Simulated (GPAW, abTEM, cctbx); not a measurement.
# beta Si3N4: the scripts behind a bonding study

Short scripts, each with its output. The start was typed in with rough parameters and relaxed.

**1. Build the all-electron density and subtract free atoms**

```text
cell
1.0
     0.000000000    0.000000000    2.936749660
     7.684495720    0.000000000    0.000000000
    -3.842247860    6.654968510    0.000000000
Si N
6 8
Direct
0.250000000 0.174431120 0.768294410
0.250000000 0.231705590 0.406136710
0.250000000 0.593863290 0.825568880
0.750000000 0.825568880 0.231705590
0.750000000 0.768294410 0.593863290
0.750000000 0.406136710 0.174431120
0.250000000 0.329716740 0.030376920
0.250000000 0.969623080 0.299339830
0.250000000 0.700660170 0.670283260
0.750000000 0.670283260 0.969623080
0.750000000 0.030376920 0.700660170
0.750000000 0.299339830 0.329716740
0.250000000 0.333333330 0.666666670
0.750000000 0.666666670 0.333333330
```

```python
import numpy as np
from ase.io import read
from ase.units import Bohr
from gpaw import GPAW, PW, FermiDirac
from gpaw.calculator import GPAW as OldGPAW
from gpaw.mpi import serial_comm, world
from scipy.special import erfc
from scipy.spatial import cKDTree

atoms = read("cell.vasp")
atoms.calc = GPAW(mode=PW(550), xc="PBE", kpts={"size": (6, 3, 3), "gamma": True},
                 occupations=FermiDirac(0.05), maxiter=120, symmetry={"tolerance": 1e-5}, txt="scf.txt")
atoms.get_potential_energy()
rho = atoms.calc.get_all_electron_density(gridrefinement=2)
moments = atoms.get_magnetic_moments() if atoms.calc.get_number_of_spins() == 2 else np.zeros(len(atoms))
total = atoms.get_magnetic_moment() if moments.any() else 0.0
if world.rank == 0:
    free = OldGPAW(mode=PW(550), xc="PBE", txt=None, communicator=serial_comm)
    neutral = atoms.copy()
    neutral.set_initial_magnetic_moments(None)
    free.initialize(neutral)
    free.set_positions(neutral)
    drho = rho - free.get_all_electron_density(gridrefinement=2)
    # GPAW starts from confined atoms: exchange their smooth part for that of the datasets' free atoms
    h = np.stack(np.meshgrid(*[np.fft.fftfreq(n, 1 / n) for n in drho.shape], indexing="ij"), -1)
    gabs = np.linalg.norm(h @ atoms.cell.reciprocal(), axis=-1)
    tails = np.fft.fftn(free.get_pseudo_density(gridrefinement=2))
    g, form, v0 = np.linspace(0, gabs.max(), 1500), {}, 0
    for e in set(atoms.symbols):
        idx = atoms.symbols.search(e)
        d = free.setups[idx[0]].data
        r, w = d.rgd.r_g * Bohr, d.rgd.r_g**2 * d.rgd.dr_g
        j0 = np.sinc(2 * g[:, None] * r)
        smooth = sum(f * p**2 for f, p in zip(d.f_j, d.phit_jg)) + np.sqrt(4 * np.pi) * d.nct_g
        full = sum(f * p**2 for f, p in zip(d.f_j, d.phi_jg)) + np.sqrt(4 * np.pi) * d.nc_g
        phase = sum(np.exp(-2j * np.pi * h @ s) for s in atoms.get_scaled_positions()[idx])
        tails -= np.interp(gabs, g, j0 @ (smooth * w)) * phase * drho.size / atoms.get_volume()
        form[e] = j0 @ (full * w)
        v0 += 2 * np.pi / 3 * 14.3996 * (full * w * r**2).sum() * len(idx)  # V A^3
    tails *= 0.5 * erfc((gabs - 1.8) / 0.25)  # the tails differ at long wavelengths alone
    drho += np.fft.ifftn(tails).real  # crystal minus superposed spherical free atoms
    np.save("drho.npy", drho)
    dv = atoms.get_volume() / drho.size
    print("grid", drho.shape, " electrons %.3f" % (rho.sum() * dv), " moved by bonding %.3f e" % (abs(drho).sum() * dv / 2))
    pts = np.indices(drho.shape).reshape(3, -1).T / drho.shape @ atoms.cell
    shifts = (np.indices((3, 3, 3)).reshape(3, -1).T - 1) @ atoms.cell
    images = (atoms.positions[None] + shifts[:, None]).reshape(-1, 3)
    dist, idx = cKDTree(images).query(pts, k=4)
    out = drho.ravel()[dist[:, 0] > 0.5]
    print("deformation density beyond 0.5 A of the nuclei: max %.3f, min %.3f e/A^3" % (out.max(), out.min()))
    tie = dist < dist[:, :1] + 1e-4
    q = -np.bincount((idx % len(atoms))[tie], (drho.ravel()[:, None] / tie.sum(1, keepdims=True) * tie)[tie], len(atoms)) * dv
    print("atom        x       y       z   Voronoi charge  moment")
    for a, s, c, m in zip(atoms, atoms.get_scaled_positions(), q, moments):
        print("%-2s%-3d %7.4f %7.4f %7.4f %10.3f %10.2f" % (a.symbol, a.index + 1, *s, c, m))
    np.savez("free.npz", g=g, **form)
    print("mean inner potential of superposed free atoms %.3f V" % (v0 / atoms.get_volume()))
    print("total magnetic moment %.3f muB" % total)
```

```console
$ OMP_NUM_THREADS=1 mpirun -n 4 gpaw python run.py > gpaw.log
```

```text
grid (32, 84, 84)  electrons 140.000  moved by bonding 4.818 e
deformation density beyond 0.5 A of the nuclei: max 0.368, min -0.190 e/A^3
atom        x       y       z   Voronoi charge  moment
Si1    0.2500  0.1744  0.7683      0.471       0.00
Si2    0.2500  0.2317  0.4061      0.471       0.00
Si3    0.2500  0.5939  0.8256      0.471       0.00
Si4    0.7500  0.8256  0.2317      0.471       0.00
Si5    0.7500  0.7683  0.5939      0.471       0.00
Si6    0.7500  0.4061  0.1744      0.471       0.00
N 7    0.2500  0.3297  0.0304     -0.347       0.00
N 8    0.2500  0.9696  0.2993     -0.347       0.00
N 9    0.2500  0.7007  0.6703     -0.347       0.00
N 10   0.7500  0.6703  0.9696     -0.347       0.00
N 11   0.7500  0.0304  0.7007     -0.347       0.00
N 12   0.7500  0.2993  0.3297     -0.347       0.00
N 13   0.2500  0.3333  0.6667     -0.372       0.00
N 14   0.7500  0.6667  0.3333     -0.372       0.00
mean inner potential of superposed free atoms 16.952 V
total magnetic moment 0.000 muB
```

Time: 28 s on 4 cores of Intel(R) Xeon(R) Platinum 8259CL CPU @ 2.50GHz (Skylake/Cascade Lake) (shared host), peak memory 0.95 GiB.

**2. Fourier-transform the difference**

```python
from cctbx import adptbx, crystal, miller, xray
from cctbx.eltbx import tiny_pse
import numpy as np

cs = crystal.symmetry(unit_cell=(7.6845, 7.6845, 2.9367, 90, 90, 120), space_group_symbol='Hall: -P 6c')  # P6_3/m
atoms = [  # label, site, U (iso, or U11 U22 U33 U12 U13 U23 in A^2), occupancy
    ("Si1", (0.17443, 0.76829, 0.25), 0.0000, 1),
    ("N1", (0.32972, 0.03038, 0.25), 0.0000, 1),
    ("N2", (1/3, 2/3, 0.25), 0.0000, 1),
]
xs = xray.structure(crystal_symmetry=cs)
for label, site, u, occ in atoms:
    u = adptbx.u_cif_as_u_star(cs.unit_cell(), u) if isinstance(u, tuple) else u
    xs.add_scatterer(xray.scatterer(label, site=site, u=u, occupancy=occ))
xs.scattering_type_registry(table="wk1995")
drho = np.load("drho.npy")
T = np.array([[0, 1, 0], [0, 0, 1], [1, 0, 0]])  # conventional axes in terms of the primitive ones
dF = np.fft.ifftn(drho) * 150.18560  # electrons a conventional cell, indexed by primitive hkl
ms = miller.build_set(cs, anomalous_flag=False, d_min=0.9).sort("resolution")
iam = ms.structure_factors_from_scatterers(xs, algorithm="direct").f_calc()
p1 = xs.expand_to_p1()
z = np.array([tiny_pse.table(sc.scattering_type).atomic_number() for sc in p1.scatterers()])
x = np.array(p1.sites_frac())
free = np.load("free.npz")
print("static structure factors of the conventional cell: F in electrons, V (Mott-Bethe) in volts")
print("   h  k  l      d  |F| table  |F| free   |F| DFT   change   |V| free  |V| DFT  change %")
for h, d, table in list(zip(ms.indices(), ms.d_spacings().data(), iam.data()))[:16]:
    df = dF[tuple(np.rint(np.linalg.solve(T, h)).astype(int))]
    phase = np.exp(2j * np.pi * x @ h)
    f = sum(np.interp(1 / d, free["g"], free[sc.scattering_type]) * p for sc, p in zip(p1.scatterers(), phase))
    fz = (z * phase).sum()
    c = 14.3996 * d * d / (np.pi * cs.unit_cell().volume())
    v0, v1 = abs(fz - f) * c, abs(fz - f - df) * c
    print("%4d%3d%3d %7.4f %9.3f %9.3f %9.3f %8.3f %9.3f %8.3f %8s" % (h + (d, abs(table), abs(f), abs(f + df), abs(f + df) - abs(f), v0, v1, "%.1f" % (100 * (v1 / v0 - 1)) if v0 > 0.02 else "-")))
```

```console
$ python run.py
```

```text
static structure factors of the conventional cell: F in electrons, V (Mott-Bethe) in volts
   h  k  l      d  |F| table  |F| free   |F| DFT   change   |V| free  |V| DFT  change %
   0  1  0  6.6550    10.605    10.598    10.698    0.100     1.228    1.093    -11.0
   1  1  0  3.8422    18.331    18.336    18.494    0.158     1.948    1.876     -3.7
   0  2  0  3.3275    35.226    35.237    35.911    0.673     3.578    3.350     -6.4
   0  1  1  2.6867    32.145    32.178    32.673    0.495     2.949    2.839     -3.7
   1  2  0  2.5153     3.438     3.512     2.262   -1.250     0.097    0.338    248.8
   2  1  0  2.5153    47.884    47.970    48.011    0.041     4.101    4.093     -0.2
   1  1  1  2.3332     9.726     9.638    11.687    2.049     1.259    0.919    -27.0
   0  3  0  2.2183     9.483     9.378    11.869    2.490     1.492    1.118    -25.1
   0  2  1  2.2018    23.748    23.819    22.908   -0.910     1.511    1.646      8.9
   2  2  0  1.9211    18.005    18.008    18.093    0.085     1.177    1.168     -0.8
   1  2  1  1.9104     2.391     2.394     2.229   -0.165     0.066    0.085     27.7
   2  1  1  1.9104    10.459    10.449    11.104    0.654     1.045    0.973     -7.0
   1  3  0  1.8458    24.551    24.544    24.977    0.432     1.850    1.805     -2.4
   3  1  0  1.8458     2.289     2.286     2.642    0.355     0.374    0.337     -9.9
   0  3  1  1.7701    34.960    34.943    35.280    0.337     2.210    2.178     -1.5
   0  4  0  1.6637     1.407     1.405     1.408    0.003     0.051    0.050     -0.5
```

Time: 0.33 s on 1 core of Intel(R) Xeon(R) Platinum 8259CL CPU @ 2.50GHz (Skylake/Cascade Lake) (shared host), peak memory 0.08 GiB.

**3. Propagate a plane wave with and without the bonding term**

```python
import abtem
import numpy as np
from ase.build import make_supercell
from ase.io import read

abtem.config.set({"dask.lazy": False, "fft": "fftw", "diagnostics.progress_bar": False})
M = [[0, 1, 0], [0, 1, 2], [1, 0, 0]]  # rows: x, y and beam direction in the primitive cell's axes
unit = make_supercell(read("cell.vasp"), M)
unit.set_cell(list(unit.cell.lengths()) + [90, 90, 90], scale_atoms=True)
unit.positions[:, 2] += 0.0000  # keeps atomic planes off the slice boundaries
unit.wrap()
slab = unit * (2, 2, 204)
print(slab.get_chemical_formula(), "| box %.2f x %.2f x %.2f A" % tuple(slab.cell.lengths()))

# change of the potential by bonding, from the DFT deformation density (Poisson's equation term by term)
drho = np.load("drho.npy")
prim = read("cell.vasp")
h = np.stack(np.meshgrid(*[np.fft.fftfreq(n, 1 / n) for n in drho.shape], indexing="ij"), -1).reshape(-1, 3).astype(int)
g2 = ((h @ prim.cell.reciprocal()) ** 2).sum(1)
keep = (g2 > 0) & (g2 < 2.5**2)
shape = (220, 381, 18)
vg = np.zeros(shape, complex)
hm = h[keep] @ np.array(M).T
move = np.exp(-2j * np.pi * hm[:, 2] * (0.0000 / unit.cell[2, 2] - 0.5 / shape[2]))  # the same shift, sampled at mid-points
vg[tuple(hm.T % np.array(shape)[:, None])] = -14.3996 / np.pi * (np.fft.fftn(drho).ravel() / drho.size)[keep] / g2[keep] * move
dV = np.fft.ifftn(vg).real * vg.size
dV = dV.reshape(220, 381, 2, 9).mean(3) * unit.cell[2, 2] / 2  # V A, projected in each slice
dV = np.tile(dV.transpose(2, 0, 1), (204, 2, 2))


def build(atoms):
    p = abtem.Potential(atoms, gpts=(440, 762), slice_thickness=[slab.cell[2, 2] / 408] * 408,
                        parametrization="lobato", projection="infinite", exit_planes=34).build()
    p.array[:] += BONDING * dV
    return p


sigmas = {'Si': 0.089, 'N': 0.097}  # r.m.s. displacement along each axis, A
u = np.array([sigmas[s] for s in slab.symbols])[:, None]
rng = np.random.default_rng(899)


def potentials():
    for _ in range(3):  # frozen phonons, one configuration at a time
        atoms = slab.copy()
        atoms.positions += u * rng.standard_normal((len(atoms), 3))
        atoms.wrap()
        yield build(atoms)


for label, BONDING in (("IAM", 0.0), ("DFT", 1.0)):
    print("=====", label)
    rng = np.random.default_rng(899)  # the same displacements for both
    potential = build(slab)
    print("grid", potential.gpts, "slices", potential.num_slices)
    thickness = potential.exit_thicknesses
    wave = abtem.PlaneWave(energy=200000)
    dp = np.mean([wave.multislice(p).diffraction_patterns(max_angle="valid").array for p in potentials()], axis=0)
    hkl = [(0, 0, 0), (1, 0, 0), (1, 1, 0), (2, 0, 0), (2, 1, 0), (1, 2, 0), (3, 0, 0)]
    nx, ny = dp.shape[-2:]
    print("intensity of each beam, fraction of the incident wave")
    print("  t (A)" + "".join("%9s" % " ".join(map(str, h)) for h in hkl) + "  diffuse    total")
    grid = np.zeros((nx, ny), bool)
    grid[nx // 2 % 2::2, ny // 2 % 2::2] = True
    for t, a in list(zip(thickness, dp))[1:]:
        idx = [np.rint(np.array(M) @ np.linalg.solve([[0, 1, 0], [0, 0, 1], [1, 0, 0]], h)).astype(int) for h in hkl]
        print("%7.1f" % t + "".join("%9.5f" % a[nx // 2 + i[0] * 2, ny // 2 + i[1] * 2] for i in idx) + "%9.4f%9.4f" % (a[~grid].sum(), a.sum()))
```

```console
$ python run.py
```

```text
N13056Si9792 | box 15.37 x 26.62 x 599.10 A
===== IAM
grid (440, 762) slices 408
intensity of each beam, fraction of the incident wave
  t (A)    0 0 0    1 0 0    1 1 0    2 0 0    2 1 0    1 2 0    3 0 0  diffuse    total
   49.9  0.60679  0.00171  0.00397  0.01372  0.01726  0.00018  0.00446   0.0121   0.9997
   99.8  0.12397  0.00379  0.00803  0.02505  0.03836  0.00141  0.02676   0.0405   0.9988
  149.8  0.11259  0.00433  0.00493  0.01083  0.02798  0.00593  0.05383   0.0697   0.9979
  199.7  0.15259  0.00714  0.00114  0.01007  0.00489  0.02048  0.05103   0.0961   0.9972
  249.6  0.01899  0.01265  0.00059  0.03060  0.00343  0.03374  0.02697   0.1188   0.9965
  299.5  0.07713  0.01406  0.00020  0.02677  0.00966  0.03263  0.00916   0.1399   0.9959
  349.5  0.32179  0.00743  0.00305  0.00603  0.00861  0.02964  0.00254   0.1530   0.9955
  399.4  0.34518  0.00194  0.01663  0.00454  0.00195  0.02805  0.00201   0.1624   0.9953
  449.3  0.14378  0.00080  0.03318  0.01308  0.00461  0.01776  0.00687   0.1746   0.9948
  499.2  0.05814  0.00344  0.03052  0.00820  0.02477  0.00608  0.01299   0.1923   0.9942
  549.2  0.09829  0.01338  0.01570  0.00418  0.03182  0.00685  0.01058   0.2079   0.9937
  599.1  0.08624  0.02735  0.00797  0.01514  0.01221  0.01302  0.00830   0.2200   0.9933
===== DFT
grid (440, 762) slices 408
intensity of each beam, fraction of the incident wave
  t (A)    0 0 0    1 0 0    1 1 0    2 0 0    2 1 0    1 2 0    3 0 0  diffuse    total
   49.9  0.62721  0.00138  0.00380  0.01230  0.01723  0.00025  0.00329   0.0121   0.9997
   99.8  0.15836  0.00303  0.00864  0.02338  0.03885  0.00127  0.02414   0.0409   0.9988
  149.8  0.13041  0.00327  0.00655  0.01036  0.02876  0.00520  0.05216   0.0710   0.9979
  199.7  0.17931  0.00619  0.00151  0.00895  0.00492  0.01868  0.05140   0.0976   0.9971
  249.6  0.04623  0.01335  0.00035  0.03133  0.00191  0.03099  0.02972   0.1187   0.9965
  299.5  0.02859  0.01843  0.00152  0.03269  0.00872  0.03101  0.01401   0.1375   0.9960
  349.5  0.19143  0.01499  0.00284  0.01183  0.01188  0.03213  0.00800   0.1513   0.9956
  399.4  0.22991  0.00982  0.01075  0.00784  0.00597  0.03431  0.00637   0.1632   0.9953
  449.3  0.10479  0.00593  0.02495  0.01837  0.00136  0.02340  0.00661   0.1773   0.9948
  499.2  0.08637  0.00145  0.03002  0.01355  0.01376  0.00769  0.00770   0.1961   0.9941
  549.2  0.18635  0.00093  0.02875  0.00311  0.02123  0.00359  0.00354   0.2117   0.9936
  599.1  0.19388  0.00765  0.03313  0.00946  0.00780  0.00545  0.00178   0.2215   0.9933
```

Time: 3.9 min.

**4. Rock the beam across one reflection**

```python
import abtem
import numpy as np
from ase.build import make_supercell
from ase.io import read

abtem.config.set({"dask.lazy": False, "fft": "fftw", "diagnostics.progress_bar": False})
M = [[0, 1, 0], [0, 1, 2], [1, 0, 0]]  # rows: x, y and beam direction in the primitive cell's axes
unit = make_supercell(read("cell.vasp"), M)
unit.set_cell(list(unit.cell.lengths()) + [90, 90, 90], scale_atoms=True)
unit.positions[:, 2] += 0.0000  # keeps atomic planes off the slice boundaries
unit.wrap()
slab = unit * (1, 1, 168)
print(slab.get_chemical_formula(), "| box %.2f x %.2f x %.2f A" % tuple(slab.cell.lengths()))

# change of the potential by bonding, from the DFT deformation density (Poisson's equation term by term)
drho = np.load("drho.npy")
prim = read("cell.vasp")
h = np.stack(np.meshgrid(*[np.fft.fftfreq(n, 1 / n) for n in drho.shape], indexing="ij"), -1).reshape(-1, 3).astype(int)
g2 = ((h @ prim.cell.reciprocal()) ** 2).sum(1)
keep = (g2 > 0) & (g2 < 2.5**2)
shape = (171, 296, 18)
vg = np.zeros(shape, complex)
hm = h[keep] @ np.array(M).T
move = np.exp(-2j * np.pi * hm[:, 2] * (0.0000 / unit.cell[2, 2] - 0.5 / shape[2]))  # the same shift, sampled at mid-points
vg[tuple(hm.T % np.array(shape)[:, None])] = -14.3996 / np.pi * (np.fft.fftn(drho).ravel() / drho.size)[keep] / g2[keep] * move
dV = np.fft.ifftn(vg).real * vg.size
dV = dV.reshape(171, 296, 2, 9).mean(3) * unit.cell[2, 2] / 2  # V A, projected in each slice
dV = np.tile(dV.transpose(2, 0, 1), (168, 1, 1))


def build(atoms):
    p = abtem.Potential(atoms, gpts=(171, 296), slice_thickness=[slab.cell[2, 2] / 336] * 336,
                        parametrization="lobato", projection="infinite", exit_planes=84).build()
    p.array[:] += BONDING * dV
    return p


def potentials():
    yield build(slab)  # atoms at rest


for label, BONDING in (("IAM", 0.0), ("DFT", 1.0)):
    print("=====", label)
    potential = build(slab)
    print("grid", potential.gpts, "slices", potential.num_slices)
    thickness = potential.exit_thicknesses
    h = np.array(M) @ np.linalg.solve(np.array([[0, 1, 0], [0, 0, 1], [1, 0, 0]]), [1, 0, 0])
    ix, iy = round(h[0]) * 1, round(h[1]) * 1
    gxy = h[:2] / unit.cell.lengths()[:2]
    along = gxy / np.hypot(*gxy)
    across = np.array([-along[1], along[0]])
    bragg = 500 * abtem.PlaneWave(energy=200000).wavelength * np.hypot(*gxy)
    print("Bragg angle %.3f mrad; beam tilted 55 mrad off the zone axis across the row" % bragg)
    print("dark-field intensity of 1 0 0 against tilt along the row, in Bragg angles")
    print("  t (A)" + "".join("%8.2f" % s for s in [0.2, 0.4, 0.6, 0.8, 1.0, 1.2, 1.4, 1.6, 1.8, 2.0, 2.2, 2.4, 2.6]))
    rows = []
    row = [(n * ix, n * iy) for n in range(-8, 9)]
    for s in [0.2, 0.4, 0.6, 0.8, 1.0, 1.2, 1.4, 1.6, 1.8, 2.0, 2.2, 2.4, 2.6]:
        tilt = -s * bragg * along + 55 * across
        dp = abtem.PlaneWave(energy=200000, tilt=tuple(tilt)).multislice(potential).diffraction_patterns(max_angle="valid").array
        rows.append(dp[:, dp.shape[1] // 2 + ix, dp.shape[2] // 2 + iy])
        if s == 1.0:
            cx, cy = dp.shape[1] // 2, dp.shape[2] // 2
            share = sum(dp[:, cx + i, cy + j] for i, j in row if abs(i) < cx and abs(j) < cy) / dp.sum(axis=(1, 2))
            total = dp.sum(axis=(1, 2))
    for t, a in list(zip(thickness, np.array(rows).T))[1:]:
        print("%7.1f" % t + "".join("%8.4f" % v for v in a))
    print("at the Bragg tilt, share in the row:", share[1:].round(3).tolist(), "total:", total[1:].round(3).tolist())
```

```console
$ python run.py
```

```text
N2688Si2016 | box 7.68 x 13.31 x 493.37 A
===== IAM
grid (171, 296) slices 336
Bragg angle 1.884 mrad; beam tilted 55 mrad off the zone axis across the row
dark-field intensity of 1 0 0 against tilt along the row, in Bragg angles
  t (A)    0.20    0.40    0.60    0.80    1.00    1.20    1.40    1.60    1.80    2.00    2.20    2.40    2.60
  123.3  0.0105  0.0105  0.0105  0.0104  0.0104  0.0103  0.0103  0.0102  0.0101  0.0100  0.0098  0.0097  0.0095
  246.7  0.0395  0.0409  0.0420  0.0427  0.0430  0.0428  0.0421  0.0409  0.0394  0.0375  0.0354  0.0331  0.0308
  370.0  0.0659  0.0763  0.0866  0.0943  0.0959  0.0900  0.0787  0.0662  0.0555  0.0471  0.0403  0.0345  0.0293
  493.4  0.0625  0.0848  0.1071  0.1227  0.1210  0.0999  0.0722  0.0516  0.0411  0.0363  0.0327  0.0289  0.0250
at the Bragg tilt, share in the row: [0.8870000243186951, 0.8420000076293945, 0.7369999885559082, 0.718999981880188] total: [1.0, 0.9990000128746033, 0.9990000128746033, 0.9980000257492065]
===== DFT
grid (171, 296) slices 336
Bragg angle 1.884 mrad; beam tilted 55 mrad off the zone axis across the row
dark-field intensity of 1 0 0 against tilt along the row, in Bragg angles
  t (A)    0.20    0.40    0.60    0.80    1.00    1.20    1.40    1.60    1.80    2.00    2.20    2.40    2.60
  123.3  0.0077  0.0076  0.0076  0.0076  0.0076  0.0075  0.0075  0.0074  0.0074  0.0073  0.0072  0.0071  0.0069
  246.7  0.0277  0.0287  0.0296  0.0302  0.0305  0.0304  0.0300  0.0293  0.0283  0.0270  0.0255  0.0239  0.0223
  370.0  0.0472  0.0552  0.0635  0.0699  0.0714  0.0669  0.0581  0.0485  0.0404  0.0342  0.0293  0.0252  0.0215
  493.4  0.0477  0.0666  0.0862  0.1005  0.0997  0.0815  0.0578  0.0404  0.0319  0.0279  0.0247  0.0216  0.0186
at the Bragg tilt, share in the row: [0.8899999856948853, 0.8479999899864197, 0.7419999837875366, 0.7170000076293945] total: [1.0, 0.9990000128746033, 0.9990000128746033, 0.9980000257492065]
```

Time: 86 s.

[Outputs are excerpts: Python notices, other lines and further rows are left out; steps that failed or that the build refused (PBEsol, TPSS) are not shown.]

[Logs are printed without paths, hosts, clocks, repeated set-up lines and the standing remarks that a program may print on its own settings, such as how far it seeks lower states.]
